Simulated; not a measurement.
# BaLiCl3 (built on the sites of a database entry of BaLiF3): cost and accuracy of phonon frequencies, part 4 of 5

Wanted: the same phonon run on BaLiCl3 (built on the sites of a database entry of BaLiF3) at several levels of theory.

DFT PBEsol, scalar-relativistic, plane waves, PAW (the session's first sound run).

So far. Step 10 (Relaxation at the next level, cutoff 500 eV, spin none): The volume is 22.49 Å³/atom, +2.2 % against the base level. Step 11 (Phonons at this level, cutoff 500 eV, task phonons by …): The highest optical mode at the zone centre (no LO-TO term) is 334.9 cm⁻¹, -4.8 cm⁻¹ against the base run, at a volume +2.2 % from the base. Acoustic zeros apart, the lowest mode solved is imaginary, 75.3i cm⁻¹, so the energy falls along it.

The structure was built from a prototype and need not be the compound's stable phase.

## (12) Relaxation at the next level, cutoff 420 eV, spin none (run 3)

RPBE binds more weakly than PBE, so it marks the soft end of the GGA family. The cell is relaxed at this level first, starting from the base cell; the level goes from PBEsol, PAW to RPBE, PAW.

This step: DFT RPBE, scalar-relativistic, plane waves, PAW.

input.yaml reads:

```yaml
crystal:
  lattice:
    - [4.7920317476, 0.0, 0.0]
    - [0.0, 4.7920317476, 0.0]
    - [0.0, 0.0, 4.7920317476]
  atoms:
    - { symbol: Ba, position: [0.0, 0.0, 0.0] }
    - { symbol: Li, position: [0.5, 0.5, 0.5] }
    - { symbol: Cl, position: [0.0, 0.5, 0.5] }
    - { symbol: Cl, position: [0.5, 0.5, 0.0] }
    - { symbol: Cl, position: [0.5, 0.0, 0.5] }
kpoints:
  mp_grid: { grid: [4, 4, 4] }
hamiltonian:
  xc: rpbe
scf:
  occupations: { method: fixed }
output:
  forces: true
  stress: true
  eigenvalues: true
relax:
  adjacent_minimum: "off"
  f_tol: 0.001
  max_steps: 60
  cell: { stress_tol: 0.01 }
```

The run is started by

```bash
dft run input.yaml --threads 4 --pin off --max-ram 14336MiB --backend cpu --events-out ev --progress --plain --runs-dir out
```

Numbers of over 12 decimals in the logs are rounded to 6 here.

The program printed:

```text
[...]
Crystal: 5 atoms, lattice volume = 110.042 Å³
Basis set: ecut = 420 eV, 2109 PW (Γ), exchange–correlation on 72×72×72 points (8 copies of the dense FFT grid, shifted against one another)
Bands: 22, of which v1, the nominal top of the filled ones, is band 17 counted from 1 (16 counted from 0)
Symmetry: 48 space group operations
[...]
k-points: 10 of 64
[...]
--- Relaxed structure (5 steps of the walk, 5 accepted, 2 SCFs on fresh bases) ---
[...]
cell:  # Å, volume = 126.0535 Å³
    - [5.014008, 0, 0]
    - [0, 5.014008, 0.0]
    - [0, 0.0, 5.014008]
  atoms:
    - { symbol: Ba, position: [0, 0, 0] }
    - { symbol: Li, position: [0.5, 0.5, 0.5] }
    - { symbol: Cl, position: [0, 0.5, 0.5] }
    - { symbol: Cl, position: [0.5, 0.5, 0] }
    - { symbol: Cl, position: [0.5, 0, 0.5] }
[key lines of the parts left out:]
SCF converged after 10 iterations
Free energy (F): -9425.236482 eV
Fermi energy:    3.513488 eV
P = ⅓ Tr σ = 0.0001 GPa (0.001 kbar)
```

Wall time 4.9 s (4 threads of Arm Neoverse V1, shared host); peak memory 0.42 GiB.

Step by step:

```
step  energy less that of the first step (eV)  largest force component (eV/Å)  pressure (GPa)  volume (Å³)
   1                                   0.0000                          0.0000            4.99       110.04
   2                                  -0.2134                          0.0000            0.70       122.98
   3                                  -0.2196                          0.0000            0.14       125.39
   4                                  -0.2199                          0.0000            0.01       125.99
  5*                                  -0.2204                          0.0000            0.01       125.99
   6                                  -0.2204                          0.0000            0.00       126.05
  7*                                  -0.2204                          0.0000            0.00       126.05
```

Relaxation steps marked * repeat the geometry before them on a plane-wave basis chosen anew for their cell, so energy and pressure can jump there.

The run keeps the 48 symmetry operations that it works with, so distortions that break them were not tested.

```
conventional cell, symmetrised  before  after   change
                         a (Å)   4.792  5.014   +4.6 %
                         b (Å)   4.792  5.014   +4.6 %
                         c (Å)   4.792  5.014   +4.6 %
              volume (Å³/atom)   22.01  25.21  +14.6 %
```

The volume is 25.21 Å³/atom, +14.6 % against the base level.

The cell grew by 14.6 % in volume.

## (13) Phonons at this level, cutoff 420 eV, task phonons by linear response (run 4)

Phonons at this level's own cell.

input.yaml reads:

```yaml
crystal:
  lattice:
    - [5.0140080283, 0.0, 0.0]
    - [0.0, 5.0140080283, 0.0]
    - [0.0, 0.0, 5.0140080283]
  atoms:
    - { symbol: Ba, position: [0.0, 0.0, 0.0] }
    - { symbol: Li, position: [0.5, 0.5, 0.5] }
    - { symbol: Cl, position: [0.0, 0.5, 0.5] }
    - { symbol: Cl, position: [0.5, 0.5, 0.0] }
    - { symbol: Cl, position: [0.5, 0.0, 0.5] }
kpoints:
  mp_grid: { grid: [4, 4, 4] }
hamiltonian:
  xc: rpbe
scf:
  occupations: { method: fixed }
output:
  eigenvalues: true
phonons:
  method: dfpt
  dielectric: true
  rigid_motions: translations
  raman: true
  qmesh: [2, 2, 2]
  temperatures: { t_max: 1000, t_step: 50 }
  qpath:
    path:
      - [[0.0, 0.0, 0.0], [0.0, 0.5, 0.0], [0.5, 0.5, 0.0], [0.0, 0.0, 0.0], [0.5, 0.5, 0.5], [0.0, 0.5, 0.0]]
      - [[0.5, 0.5, 0.5], [0.5, 0.5, 0.0]]
    npoints: 10
```

The program printed:

```text
[...]
Crystal: 5 atoms, lattice volume = 126.054 Å³
Basis set: ecut = 420 eV, 2517 PW (Γ), exchange–correlation on 72×72×72 points (8 copies of the dense FFT grid, shifted against one another)
Bands: 22, of which v1, the nominal top of the filled ones, is band 17 counted from 1 (16 counted from 0)
Symmetry: 48 space group operations
k-points: 30 of 64 (irreducible under 2 space group operations, time reversal used)
[...]
176.96      2             2.0122                 0.0000               —
        188.11      1             0.5083                 0.0000               —
        254.42      2             9.3090                 0.0000               —
        314.66      1             7.6982                 0.0000               —
--- Phonons (arbitrary-q DFPT): 4 irreducible q on the 2×2×2 mesh ---
[...]
interpolated dispersion: 63 rows × 15 modes
[...]
[key lines of the parts left out:]
SCF converged after 8 iterations
Free energy (F): -9425.236482 eV
Fermi energy:    3.513485 eV
```

Wall time 2.1 min (4 threads); peak memory 1.3 GiB; 7.6 min of CPU time.

The highest optical mode at the zone centre (no LO-TO term) is 254.4 cm⁻¹, -85.3 cm⁻¹ against the base run, at a volume +14.6 % from the base. Acoustic zeros apart, the lowest mode solved is imaginary, 90.2i cm⁻¹, so the energy falls along it.

## (14) Relaxation at the next level, cutoff 420 eV, spin spin-orbit

PBE is the common GGA; it tends to give cells a little large. Spin-orbit coupling is switched on, since it can soften modes where heavy elements set the states near the gap or the Fermi level. The cell is relaxed at this level first, starting from the base cell; the level goes from PBEsol, PAW to PBE+SOC, PAW. More than one thing changes, so a shift can't be laid on one alone.

This step: DFT PBE, spin-orbit coupling, plane waves, PAW.

input.yaml reads:

```yaml
crystal:
  lattice:
    - [4.7920317476, 0.0, 0.0]
    - [0.0, 4.7920317476, 0.0]
    - [0.0, 0.0, 4.7920317476]
  atoms:
    - { symbol: Ba, position: [0.0, 0.0, 0.0] }
    - { symbol: Li, position: [0.5, 0.5, 0.5] }
    - { symbol: Cl, position: [0.0, 0.5, 0.5] }
    - { symbol: Cl, position: [0.5, 0.5, 0.0] }
    - { symbol: Cl, position: [0.5, 0.0, 0.5] }
kpoints:
  mp_grid: { grid: [4, 4, 4] }
hamiltonian:
  xc: pbe
  pseudopotentials: { kind: paw_fr }
scf:
  occupations: { method: fixed }
output:
  forces: true
  stress: true
  eigenvalues: true
magnetization:
  noncollinear: true
  spin_orbit: true
relax:
  adjacent_minimum: "off"
  f_tol: 0.001
  max_steps: 60
  cell: { stress_tol: 0.01 }
```

The program printed:

```text
[...]
non-collinear run that drives no moment, with spin-orbit: no starting moment large enough to seed its density (crystal.atoms[].spin), no starting occupations that ask for one, no magnetisation constraint and no magnetic field, so the semilocal B_xc is pinned to zero
Crystal: 5 atoms, lattice volume = 110.042 Å³
[...]
--- Relaxed structure (4 steps of the walk, 4 accepted, 1 SCFs on fresh bases) ---
[...]
cell:  # Å, volume = 117.5539 Å³
    - [4.898679, 0, 0]
    - [0, 4.898679, 0.0]
    - [0, 0.0, 4.898679]
  atoms:
    - { symbol: Ba, position: [0, 0, 0] }
    - { symbol: Li, position: [0.5, 0.5, 0.5] }
    - { symbol: Cl, position: [0, 0.5, 0.5] }
    - { symbol: Cl, position: [0.5, 0.5, 0] }
    - { symbol: Cl, position: [0.5, 0, 0.5] }
[key lines of the parts left out:]
SCF converged after 6 iterations
Magnetization: |M| = 0.0000 μB,  M = (+0.0000, +0.0000, +0.0000) μB
Free energy (F): -9408.543472 eV
Fermi energy:    4.092922 eV
P = ⅓ Tr σ = 0.0027 GPa (0.027 kbar)
```

Elapsed: 16 s, on 4 threads; peak memory 0.75 GiB; 60 s of CPU time.

The volume is 23.51 Å³/atom, +6.8 % against the base level.

## (15) Phonons at this level, cutoff 420 eV, task phonons by linear response (run 5)

Phonons at this level's own cell.

input.yaml, the sections that differ from step 14:

```yaml
crystal:
  lattice:
    - [4.8986793522, 0.0, 0.0]
    - [0.0, 4.8986793522, 0.0]
    - [0.0, 0.0, 4.8986793522]
  atoms:
    - { symbol: Ba, position: [0.0, 0.0, 0.0] }
    - { symbol: Li, position: [0.5, 0.5, 0.5] }
    - { symbol: Cl, position: [0.0, 0.5, 0.5] }
    - { symbol: Cl, position: [0.5, 0.5, 0.0] }
    - { symbol: Cl, position: [0.5, 0.0, 0.5] }
output:
  eigenvalues: true
phonons:
  method: dfpt
  dielectric: true
  rigid_motions: translations
  qmesh: [2, 2, 2]
  temperatures: { t_max: 1000, t_step: 50 }
  qpath:
    path:
      - [[0.0, 0.0, 0.0], [0.0, 0.5, 0.0], [0.5, 0.5, 0.0], [0.0, 0.0, 0.0], [0.5, 0.5, 0.5], [0.0, 0.5, 0.0]]
      - [[0.5, 0.5, 0.5], [0.5, 0.5, 0.0]]
    npoints: 10
# kpoints, hamiltonian, scf, magnetization: as in step 14
# relax: removed
```

The program printed:

```text
[...]
Crystal: 5 atoms, lattice volume = 117.554 Å³
Basis set: ecut = 420 eV, 2325 PW (Γ), exchange–correlation on 72×72×72 points (8 copies of the dense FFT grid, shifted against one another)
Bands: 44, of which v1, the nominal top of the filled ones, is band 34 counted from 1 (33 counted from 0)
Symmetry: 48 space group operations + 48 with time reversal
[...]
optical modes at Γ + LO–TO along q̂ = [0.0000, 0.0000, 1.0000]:
      ω (cm⁻¹)  modes    IR ((D/Å)²/amu)
[...]
181.09      2             2.2513
        196.90      1             0.9492
        293.65      2             9.0735
        343.98      1             7.0801
--- Phonons (arbitrary-q DFPT): 4 irreducible q on the 2×2×2 mesh ---
[...]
interpolated dispersion: 63 rows × 15 modes
[...]
[key lines of the parts left out:]
SCF converged after 10 iterations
Magnetization: |M| = 0.0000 μB,  M = (+0.0000, +0.0000, +0.0000) μB
Free energy (F): -9408.543472 eV
Fermi energy:    4.092921 eV
```

Run time: 5.1 min. Hardware: 4 threads; peak memory 1.7 GiB.

The highest optical mode at the zone centre (no LO-TO term) is 293.6 cm⁻¹, -46.0 cm⁻¹ against the base run, at a volume +6.8 % from the base. Acoustic zeros apart, the lowest mode solved is imaginary, 85.7i cm⁻¹, so the energy falls along it.

## (16) The series together

Times are for 4 threads of Arm Neoverse V1, shared host. Results by setting:

```
no.              level  highest optical mode at the zone centre (no LO-TO term) (cm⁻¹)  volume per atom (Å³)  lowest optical zone-centre mode (cm⁻¹)     time  memory (GiB)
  1        PBEsol, PAW                                                           339.7                 22.01                                   38.65  1.9 min           1.2
  2           LDA, PAW                                                           361.3                 20.90                                   58.19    2 min           1.2
  3           PBE, PAW                                                           293.6                 23.51                                    5.57    2 min           1.3
  4  r2SCAN+rVV10, PAW                                                           334.9                 22.49                                   57.04   18 min           9.6
  5          RPBE, PAW                                                           254.4                 25.21                                  -42.53  2.1 min           1.3
  6       PBE+SOC, PAW                                                           293.6                 23.51                                    5.62  5.1 min           1.7
```

(Continued in part 5 of 5.)

[Logs are printed without paths, hosts, clocks, repeated set-up lines and the standing remarks that a program may print on its own settings, such as how far it seeks lower states.]

[Hosts, paths, dates, database ids (printed as entryN), source tags and the programs' standing remarks are cut or masked in the printed files.]
